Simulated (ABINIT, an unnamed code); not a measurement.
**A GW run on AlGaP2 (zincblende [001] superlattice) (P-4m2) in ABINIT, with inputs changed**

Aim: change inputs of a GW run on AlGaP2 (zincblende [001] superlattice) (P-4m2) and see what moves.

Calculated with ABINIT 10.8.3; LDA and many-body steps on it, plane waves.

The structure was built from a prototype and need not be the compound's stable phase.

## (1) Starting point

Symmetry: P-4m2, No. 115, tetragonal system. Conventional cell: a = 3.831 Å, b = 3.831 Å, c = 10.812 Å, α = 90.00°, β = 90.00°, γ = 90.00°. Nearest to Ga lie 4 P at 2.34 Å. Nearest to P lie 4 Ga at 2.34 Å. Nearest to P lie 2 Ga at 2.34 Å and 2 Al at 2.35 Å. Al has 4 P at 2.35 Å nearest. Nearest to P lie 4 Al at 2.35 Å. It derives from GaP. Farther neighbours are not listed.

Coordinates:

```cif
data_structure
_symmetry_space_group_name_H-M 'P 1'
_symmetry_Int_Tables_number 1
_cell_length_a 3.8307
_cell_length_b 3.8307
_cell_length_c 10.8117
_cell_angle_alpha 90.000
_cell_angle_beta 90.000
_cell_angle_gamma 90.000
_cell_volume 158.65
loop_
_atom_site_label
_atom_site_type_symbol
_atom_site_fract_x
_atom_site_fract_y
_atom_site_fract_z
_atom_site_occupancy
Ga1 Ga 0.00000 0.00000 0.06344 1
P2 P 0.50000 0.00000 0.18750 1
Ga3 Ga 0.50000 0.50000 0.31156 1
P4 P 0.00000 0.50000 0.43610 1
Al5 Al 0.00000 0.00000 0.56161 1
P6 P 0.50000 0.00000 0.68750 1
Al7 Al 0.50000 0.50000 0.81339 1
P8 P 0.00000 0.50000 0.93890 1
```

The structure was relaxed with LDA. The structure type comes from a generator and need not be one that this composition takes. The runs that relaxed it are not among those shown.

## (2) Screening, 4×4×1 mesh, 204 bands, screening to 141.5 eV

This step: ABINIT 10.8.3; RPA screening on LDA, plane waves, norm-conserving pseudopotentials.

The RPA dielectric matrix is built and inverted for each q.

run.abi reads:

```
acell 3*1.0 Angstrom
rprim 
  3.830688026616 0.000000000000 0.000000000000
  0.000000000000 3.830688026616 0.000000000000
  0.000000000000 0.000000000000 10.811721954757
ntypat 3
znucl 31 15 13
natom 8
typat 1 2 1 2 3 2 3 2
xred 
  -0.000000000000 0.000000000000 0.063441387724
  0.500000000000 0.000000000000 0.187500000000
  0.500000000000 0.500000000000 0.311558612276
  -0.000000000000 0.500000000000 0.436103697688
  -0.000000000000 0.000000000000 0.561612115220
  0.500000000000 0.000000000000 0.687500000000
  0.500000000000 0.500000000000 0.813387884780
  -0.000000000000 0.500000000000 0.938896302312
pp_dirpath "pseudos"
pseudos "Ga.upf, P.upf, Al.upf"
ecut 45
ngkpt 4 4 1
nshiftk 1
shiftk 0 0 0
kptopt 1
chksymbreak 0
istwfk *1
occopt 1
irdwfk 1
optdriver 3
nband 204
ecuteps 5.2
inclvkb 2
awtr 1
symchi 1
indata_prefix "in"
outdata_prefix "out"
tmpdata_prefix "tmp"
```

Started as:

```console
OMP_NUM_THREADS=1 mpirun -n 4 abinit run.abi > log
```

The program printed:

```text
.Version 10.8.3 of ABINIT. v10.8.2 released Aug 2026.

 Symmetries : space group P-4 m 2 (#115); Bravais tP (primitive tetrag.)
[... echo of the input left out ...]
== DATASET  1 ==================================================================
-   mpi_nproc: 4, omp_nthreads: 1 (-1 if OMP is not activated)

--- !DatasetInfo
iteration_state: {dtset: 1, }
dimensions: {natom: 8, nkpt: 6, mband: 204, nsppol: 1, nspinor: 1, nspden: 1, mpw: 15521, }
cutoff_energies: {ecut:  45.0, pawecutdg:  -1.0, }
electrons: {nelect:   6.80000000E+01, charge:   0.00000000E+00, occopt:   1.00000000E+00, tsmear:   1.00000000E-02, }

 SCREENING: Calculation of the susceptibility and dielectric matrices

 Based on a program developped by R.W. Godby, V. Olevano, G. Onida, and L. Reining.
 Incorporated in ABINIT by V. Olevano, G.-M. Rignanese, and M. Torrent.
.Using double precision arithmetic ; gwpc =  8

[... cell and pseudopotentials left out ...]
--------------------------------------------------------------------------------

 ==== K-mesh for the wavefunctions ====
 Number of points in the irreducible wedge :     6
[... list of points left out ...]
 Together with  8 symmetry operations and time-reversal symmetry
 yields    16 points in the full Brillouin Zone.

 ==== Q-mesh for the screening function ====
 Number of points in the irreducible wedge :     6
[... list of points left out ...]
 Together with  8 symmetry operations and time-reversal symmetry
 yields    16 points in the full Brillouin Zone.

 setmesh: FFT mesh size selected  =    40x   40x   96
          total number of points  =       153600

 vcoul_init : cutoff-mode = AUXILIARY_FUNCTION
 q-points for optical limit:   1
     1)      0.000010    0.000020    0.000030

- screening: taking advantage of time-reversal symmetry
- Maximum band index for partially occupied states nbvw = 34
- Remaining bands to be divided among processors   nbcw = 170
- Number of bands treated by each node ~42

 Number of electrons calculated from density =   68.0000; Expected =   68.0000
 average of density, n =  0.063513
 r_s =    1.5548
 omega_plasma =   24.3101 [eV]

 calculating chi0 at frequencies [eV] :
  1    0.000000E+00    0.000000E+00
  2    0.000000E+00    2.431014E+01

--------------------------------------------------------------------------------
  q-point number  1        q = ( 0.000000, 0.000000, 0.000000) [r.l.u.]
--------------------------------------------------------------------------------
[... chi0 elements left out ...]
 For q-point:  0.000010 0.000020 0.000030
  dielectric constant =  11.7711
  dielectric constant without local fields =  13.1545

  Average fulfillment of the sum rule on Im[epsilon] for q-point    1 :     47.14  [%]
[... wings left out ...]
  q-point number  2        q = ( 0.250000, 0.000000, 0.000000) [r.l.u.]
--------------------------------------------------------------------------------
[... chi0 elements left out ...]
  Average fulfillment of the sum rule on Im[epsilon] for q-point    2 :     48.42  [%]

 [... 4 further q-points ...]
```

Wall time 7.4 min (4 MPI ranks of Arm Neoverse V1, shared host); peak memory 5.6 GiB.

Numbers from this step:

```
ε∞ with local fields, on this mesh, along the program's q direction : 11.77
the same without local fields                                       : 13.15
plasma frequency                                                    : 24.31 eV
plane waves in the screening matrix                                 : 617
```

Local fields lower ε∞ by 11 %. On a Γ-centred mesh this coarse the value itself is usually too large, while a short band sum pulls it down.

## (3) Base

The self-energy is evaluated for the states that the input lists, and the levels follow from it, in one-shot runs by the linearised quasiparticle equation.

This step: G0W0 on LDA, plane waves, norm-conserving pseudopotentials.

Changes to run.abi since step 2:

```diff
@@ -29,8 +29,17 @@
 irdwfk 1
-optdriver 3
+optdriver 4
 nband 204
+gwcalctyp 0
+ecutsigx 45
+symsigma 1
+nkptgw 2
+kptgw 
+  0.0000000000 0.0000000000 0.0000000000
+  0.5000000000 0.5000000000 0.0000000000
+bdgw 
+  33 36
+  33 36
 ecuteps 5.2
-inclvkb 2
-awtr 1
-symchi 1
+irdscr 1
+ppmodel 1
 indata_prefix "in"
```

The program printed:

```text
.Version 10.8.3 of ABINIT. v10.8.2 released Aug 2026.

 Symmetries : space group P-4 m 2 (#115); Bravais tP (primitive tetrag.)
[... echo of the input left out ...]
== DATASET  1 ==================================================================
-   mpi_nproc: 4, omp_nthreads: 1 (-1 if OMP is not activated)

--- !DatasetInfo
iteration_state: {dtset: 1, }
dimensions: {natom: 8, nkpt: 6, mband: 204, nsppol: 1, nspinor: 1, nspden: 1, mpw: 15521, }
cutoff_energies: {ecut:  45.0, pawecutdg:  -1.0, }
electrons: {nelect:   6.80000000E+01, charge:   0.00000000E+00, occopt:   1.00000000E+00, tsmear:   1.00000000E-02, }

 SIGMA: Calculation of the GW corrections

 Based on a program developped by R.W. Godby, V. Olevano, G. Onida, and L. Reining.
 Incorporated in ABINIT by V. Olevano, G.-M. Rignanese, and M. Torrent.
.Using double precision arithmetic ; gwpc =  8

[... cell and pseudopotentials left out ...]
--------------------------------------------------------------------------------

 ==== K-mesh for the wavefunctions ====
 Number of points in the irreducible wedge :     6
[... list of points left out ...]
 Together with  8 symmetry operations and time-reversal symmetry
 yields    16 points in the full Brillouin Zone.

 ==== Q-mesh for screening function ====
 Number of points in the irreducible wedge :     6
[... list of points left out ...]
 Together with  8 symmetry operations and time-reversal symmetry
 yields    16 points in the full Brillouin Zone.

 vcoul_init : cutoff-mode = AUXILIARY_FUNCTION
 q-points for optical limit:   1
     1)      0.000010    0.000020    0.000030
 setmesh: FFT mesh size selected  =    48x   48x  128
          total number of points  =       294912

 Number of electrons calculated from density =   68.0000; Expected =   68.0000
 average of density, n =  0.063513
 r_s =    1.5548
 omega_plasma =   24.3101 [eV]

 === KS Band Gaps ===
  >>>> For spin  1
   Minimum direct gap =   1.3873 [eV], located at k-point      :   0.0000  0.0000  0.0000
   Fundamental gap    =   1.3699 [eV], Top of valence bands at :   0.0000  0.0000  0.0000
                                       Bottom of conduction at :   0.5000  0.5000  0.0000
 SIGMA fundamental parameters:
 PLASMON POLE MODEL  1
 number of plane-waves for SigmaX                15521
 number of plane-waves for SigmaC and W            617
 number of plane-waves for wavefunctions         15521
 number of bands                                   204
 number of independent spin polarizations            1
 number of spinorial components                      1
 number of k-points in IBZ                           6
 number of q-points in IBZ                           6
 number of symmetry operations                       8
 number of k-points in BZ                           16
 number of q-points in BZ                           16
 number of frequencies for dSigma/dE                 9
 frequency step for dSigma/dE [eV]                0.25
 number of omega for Sigma on real axis              0
 max omega for Sigma on real axis  [eV]           0.00
 zcut for avoiding poles [eV]                     0.10

 EPSILON^-1 parameters (SCR file):
 dimension of the eps^-1 matrix on file            617
 dimension of the eps^-1 matrix used               617
 number of plane-waves for wavefunctions         15521
 number of bands                                   204
 number of q-points in IBZ                           6
 number of frequencies                               2
 number of real frequencies                          1
 number of imag frequencies                          1

 matrix elements of self-energy operator (all in [eV])

 Perturbative Calculation

--- !SelfEnergy_ee
iteration_state: {dtset: 1, }
kpoint     : [   0.000,    0.000,    0.000, ]
spin       : 1
KS_gap     :    1.387
QP_gap     :    2.143
Delta_QP_KS:    0.756
data: !SigmaeeData |
     Band     E0 <VxcDFT>   SigX SigC(E0)      Z dSigC/dE  Sig(E)    E-E0       E
       33   4.829 -12.652 -14.729   1.514   0.774  -0.291 -13.088  -0.437   4.392
       34   4.829 -12.652 -14.729   1.514   0.774  -0.291 -13.088  -0.437   4.392
       35   6.216  -9.224  -5.205  -3.620   0.800  -0.250  -8.905   0.319   6.535
       36   6.706 -10.703  -6.440  -3.601   0.795  -0.257 -10.177   0.526   7.232

--- !SelfEnergy_ee
iteration_state: {dtset: 1, }
kpoint     : [   0.500,    0.500,    0.000, ]
spin       : 1
KS_gap     :    3.850
QP_gap     :    4.692
Delta_QP_KS:    0.843
data: !SigmaeeData |
     Band     E0 <VxcDFT>   SigX SigC(E0)      Z dSigC/dE  Sig(E)    E-E0       E
       33   2.349 -11.437 -14.336   2.218   0.765  -0.308 -11.958  -0.521   1.828
       34   2.349 -11.437 -14.336   2.218   0.765  -0.308 -11.958  -0.521   1.828
       35   6.199  -9.232  -5.271  -3.559   0.800  -0.250  -8.911   0.322   6.521
       36   6.246  -9.319  -5.351  -3.566   0.800  -0.250  -8.997   0.321   6.568

== END DATASET(S) ==============================================================
================================================================================

 -outvars: echo values of variables after computation  --------
           etotal      0.0000000000E+00
            nband         204
             nkpt           6
          spgroup         115
 [... the other variables as echoed above ...]

 Calculation completed.
```

It took 56 s on 4 MPI ranks; peak memory 4.2 GiB; 3.7 min of CPU time.

Numbers from this step:

```yaml
g0w0_gap_on_the_points_computed: 2.129 eV
starting_gap_on_the_mesh: 1.370 eV
k_of_the_valence_top: 0, 0, 0
k_of_the_conduction_bottom: 0.5, 0.5, 0
z_at_the_valence_top: 0.774
z_at_the_conduction_bottom: 0.8
least_direct_g0w0_gap_on_the_computed_points: 2.143 eV
```

The gap on the mesh goes from 1.37 eV to 2.13 eV, a correction of +0.76 eV.

## (4) Exchange cutoff

Changes to run.abi since step 3:

```diff
@@ -32,3 +32,3 @@
 gwcalctyp 0
-ecutsigx 45
+ecutsigx 6.8
 symsigma 1
```

The program printed:

```text
.Version 10.8.3 of ABINIT. v10.8.2 released Aug 2026.

 Symmetries : space group P-4 m 2 (#115); Bravais tP (primitive tetrag.)
[... echo of the input left out ...]
== DATASET  1 ==================================================================
-   mpi_nproc: 4, omp_nthreads: 1 (-1 if OMP is not activated)

--- !DatasetInfo
iteration_state: {dtset: 1, }
dimensions: {natom: 8, nkpt: 6, mband: 204, nsppol: 1, nspinor: 1, nspden: 1, mpw: 15521, }
cutoff_energies: {ecut:  45.0, pawecutdg:  -1.0, }
electrons: {nelect:   6.80000000E+01, charge:   0.00000000E+00, occopt:   1.00000000E+00, tsmear:   1.00000000E-02, }

 SIGMA: Calculation of the GW corrections

 Based on a program developped by R.W. Godby, V. Olevano, G. Onida, and L. Reining.
 Incorporated in ABINIT by V. Olevano, G.-M. Rignanese, and M. Torrent.
.Using double precision arithmetic ; gwpc =  8

[... cell and pseudopotentials left out ...]
--------------------------------------------------------------------------------

 ==== K-mesh for the wavefunctions ====
 Number of points in the irreducible wedge :     6
[... list of points left out ...]
 Together with  8 symmetry operations and time-reversal symmetry
 yields    16 points in the full Brillouin Zone.

 ==== Q-mesh for screening function ====
 Number of points in the irreducible wedge :     6
[... list of points left out ...]
 Together with  8 symmetry operations and time-reversal symmetry
 yields    16 points in the full Brillouin Zone.

 vcoul_init : cutoff-mode = AUXILIARY_FUNCTION
 q-points for optical limit:   1
     1)      0.000010    0.000020    0.000030
 setmesh: FFT mesh size selected  =    40x   40x   96
          total number of points  =       153600

 Number of electrons calculated from density =   68.0000; Expected =   68.0000
[...]
number of omega for Sigma on real axis              0
 max omega for Sigma on real axis  [eV]           0.00
 zcut for avoiding poles [eV]                     0.10

 EPSILON^-1 parameters (SCR file):
 dimension of the eps^-1 matrix on file            617
 dimension of the eps^-1 matrix used               617
 number of plane-waves for wavefunctions         15521
 number of bands                                   204
 number of q-points in IBZ                           6
 number of frequencies                               2
 number of real frequencies                          1
 number of imag frequencies                          1

 matrix elements of self-energy operator (all in [eV])

 Perturbative Calculation

--- !SelfEnergy_ee
iteration_state: {dtset: 1, }
kpoint     : [   0.000,    0.000,    0.000, ]
spin       : 1
KS_gap     :    1.387
QP_gap     :    2.064
Delta_QP_KS:    0.677
data: !SigmaeeData |
     Band     E0 <VxcDFT>   SigX SigC(E0)      Z dSigC/dE  Sig(E)    E-E0       E
       33   4.829 -12.652 -14.395   1.514   0.774  -0.291 -12.829  -0.177   4.651
       34   4.829 -12.652 -14.395   1.514   0.774  -0.291 -12.829  -0.177   4.651
       35   6.216  -9.224  -4.979  -3.620   0.800  -0.250  -8.724   0.500   6.716
[...]
--- !SelfEnergy_ee
iteration_state: {dtset: 1, }
kpoint     : [   0.500,    0.500,    0.000, ]
spin       : 1
KS_gap     :    3.850
QP_gap     :    4.742
Delta_QP_KS:    0.892
data: !SigmaeeData |
     Band     E0 <VxcDFT>   SigX SigC(E0)      Z dSigC/dE  Sig(E)    E-E0       E
[...]
35   6.199  -9.232  -5.054  -3.559   0.800  -0.250  -8.737   0.496   6.694
       36   6.246  -9.319  -5.093  -3.566   0.800  -0.250  -8.791   0.528   6.774

== END DATASET(S) ==============================================================
================================================================================

 -outvars: echo values of variables after computation  --------
           etotal      0.0000000000E+00
            nband         204
             nkpt           6
          spgroup         115
 [... the other variables as echoed above ...]

 Calculation completed.
```

Run time: 55 s. Hardware: 4 MPI ranks; peak memory 4.2 GiB; 3.7 min of CPU time.

This step gave:

- G0W0 gap on the points computed: 2.043 eV
- starting gap on the mesh: 1.370 eV
- k of the valence top: 0, 0, 0
- k of the conduction bottom: 0.5, 0.5, 0
- Z at the valence top: 0.774
- Z at the conduction bottom: 0.8
- least direct G0W0 gap on the computed points: 2.065 eV

## (5) Side by side

Times are wall times on 4 MPI ranks of Arm Neoverse V1, shared host, good to a factor of about two. A run's time includes the screening step that it read.

```csv
run,mesh,bands,screening cutoff (eV),DFT gap (eV),gap on the mesh (eV),direct (eV),ε∞ used,time
base,4×4×1,204,141.5,1.370,2.129,2.143,11.77,8.3 min
exchange cutoff,4×4×1,204,141.5,1.370,2.043,2.065,11.77,8.3 min
```

## (6) Summary of results

| Item | Value |
| --- | --- |
| base | 2.129 eV |
| exchange cutoff | 2.043 eV |
| known limits | not at the basis limit; no spin-orbit coupling; coarse k mesh |

Exchange cutoff: −0.086 eV against base (keys changed: ecutsigx). Bands and cutoff are finite, so the gap is not at the basis limit. The miss can reach some tenths of an eV and take either sign; the mesh is an error of its own. In the G0W0 runs levels were corrected at 2 k points alone, so a gap called «on the mesh» is the least over those, and an edge elsewhere would be missed. The 4×4×1 mesh is coarse for this cell, which bears on the long-range parts of exchange and screening. The many-body steps are scalar-relativistic: spin-orbit coupling is not in them.

[Paths, hosts, dates, memory and timing lines, banners, echoed tables and standing remarks are left out of the program output.]

[Logs are printed without paths, hosts, clocks, repeated set-up lines and the standing remarks that a program may print on its own settings, such as how far it seeks lower states.]

[Runs of the session that timed out or met a known fault of the program may be left out.]

[Hosts, paths, dates, database ids (printed as entryN), source tags and the programs' standing remarks are cut or masked in the printed files.]

[G0W0 gaps are taken among the corrected bands and points alone; a level outside them can change the order at an edge.]

[Where the unnamed code stands beside ABINIT at settings called matched, ABINIT's density can come from a denser mesh and the files from another edition; pairs whose starting gaps differed by over 0.03 eV were left out, so agreement reads better than it is.]
